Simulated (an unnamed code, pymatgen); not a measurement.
## What cell gives these lines?

Radiation: neutrons of λ = 1.622 Å. One phase. Its formula is Li2H2Os.

The pattern is calculated, not measured: kinematic powder neutron diffraction, constant wavelength, bound coherent scattering lengths of natural elements, Lorentz factor 1/(sin² θ cos θ), nuclear scattering alone (pymatgen; no thermal factor). Listed are all lines between 0° and 80°, the first 17.

| 2θ (°) | d (Å) | I |
| --- | --- | --- |
| 17.297 | 5.3934 | 100.0 |
| 31.798 | 2.9605 | 20.6 |
| 35.004 | 2.6967 | 35.2 |
| 37.254 | 2.5391 | 15.4 |
| 40.583 | 2.3386 | 34.7 |
| 45.129 | 2.1135 | 28.8 |
| 51.445 | 1.8686 | 52.7 |
| 54.649 | 1.7668 | 7.3 |
| 58.356 | 1.6635 | 6.6 |
| 60.817 | 1.6022 | 54.9 |
| 66.444 | 1.4802 | 17.8 |
| 72.106 | 1.3780 | 5.4 |
| 73.951 | 1.3484 | 5.1 |
| 74.694 | 1.3369 | 20.7 |
| 75.327 | 1.3273 | 5.1 |
| 76.065 | 1.3163 | 10.0 |
| 79.406 | 1.2695 | 14.2 |

**Task.** Index the lines, give the cell and say what the absences tell of the space group.

The lines index on orthorhombic axes, where 1/d² = h²/a² + k²/b² + l²/c². Least squares over the listed lines gives 1/a² = 0.146516, 1/b² = 0.105504 and 1/c² = 0.008594 Å⁻².

```
2θ (°)  1/d² obs  hkl  1/d² calc
17.297   0.03438  002    0.03438
31.798   0.11410  011    0.11410
35.004   0.13751  004    0.13751
37.254   0.15511  101    0.15511
40.583   0.18286  013    0.18285
45.129   0.22387  103    0.22386
51.445   0.28639  112    0.28640
54.649   0.32036  015    0.32036
58.356   0.36137  105    0.36137
60.817   0.38953  114    0.38953
66.444   0.45639  022    0.45639
72.106   0.52662  017    0.52663
73.951   0.55004  008    0.55004
74.694   0.55953  024    0.55952
75.327   0.56764  107    0.56764
76.065   0.57713  121    0.57713
79.406   0.62044  202    0.62044
```

Cell: a = 2.6125 Å, b = 3.0787 Å, c = 10.7868 Å; volume 86.8 Å³. The axes may be named in another order, which changes the symbols below.

All indices obey h+k+l=2n, so the lattice is body-centred (I). The space group sets no further condition on zones or rows. Absences alone leave I222, I2_12_12_1, I2mm, Im2m, Imm2 and Immm; intensities must choose among them. The listed lines don't settle it: they also obey conditions that the true group lacks (for one, hk0: k=2n), since the lines that break them are weak, overlapped or out of range. Groups such as I2mb, Im2a, Imma and Immb, each with conditions of its own, can't be excluded from this list.

In the model, 2 formula units of Li2H2Os fill the cell, 8.7 Å³ a site, density 7.89 g/cm³.

The pattern was computed from this structure, Li2H2Os, Immm (no. 71):

```
site  atom    x    y       z
  2a    Os    0    0       0
  4i    Li  1/2  1/2  0.8452
  4i     H  1/2  1/2  0.6618
```

A made-up structure: cell and coordinates come from a PBEsol relaxation of a made-up starting structure.

Measured cost of the runs behind these results (Li2H2Os), all on 4 threads of Arm Neoverse V2, shared host:

| program | run | level | atoms | k-mesh | cutoff | wall time |
| --- | --- | --- | --- | --- | --- | --- |
| pymatgen | neutron powder pattern | – | – | – | – | 1.1 s |
| unnamed code | cell relaxation | PBEsol | 5 | 12×12×12 | 420 eV | 22 s |

[Logs are printed without paths, hosts, clocks, repeated set-up lines and the standing remarks that a program may print on its own settings, such as how far it seeks lower states.]

[A formula made up here can match a known compound.]
